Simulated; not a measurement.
Entries from a set of simulations; values are calculated unless marked as measured.

```xyz
8
Lattice="-1.768 2.428 6.196 1.768 -2.428 6.196 1.768 2.428 -6.196" Properties=species:S:1:pos:R:3 pbc="T T T" subject="Sc3B4Os: relaxing a made-up structure" method="DFT, PBE, plane-wave PAW, files of the set soft_1, scalar-relativistic, no spin, cell and ions relaxed at zero pressure; PAW set soft_1 (and 1 further level or step)" program="unnamed code" settings_of_one_run="cutoff 420 eV, 10×10×10 k-mesh, Fermi-Dirac occupations, smearing width 0.05 eV, PAW set soft 1" cost="2 runs, 3.3 min in all on 4 threads of Arm Neoverse N1, shared host (the runs of this entry)" notes="Bands cross the Fermi level, so it is a metal or semimetal at this level. The electron count is odd, which forces that without spin polarisation or a larger cell. Spin-orbit coupling is left out, which can matter for elements this heavy. The runs have no spin, and magnetism wasn’t tested." space_group_relaxed="Immm" conventional_cell="a = 3.535, b = 4.857, c = 12.391 Å; α = 90.0°, β = 90.0°, γ = 90.0°" volume_per_atom="13.30 Å³ (guess 10.80)"
Os    1.768    0.000    0.000
Sc    0.000    0.000   10.078
Sc    0.000    0.000    2.313
Sc    0.000    2.428    0.000
B     0.000    0.811    7.716
B     1.768    1.617    1.520
B     1.768    1.617   -1.520
B     0.000    0.811    4.675
```

[Logs are printed without paths, hosts, clocks, repeated set-up lines and the standing remarks that a program may print on its own settings, such as how far it seeks lower states.]

[Hosts, paths, dates, database ids (printed as entryN), source tags and the programs' standing remarks are cut or masked in the printed files.]
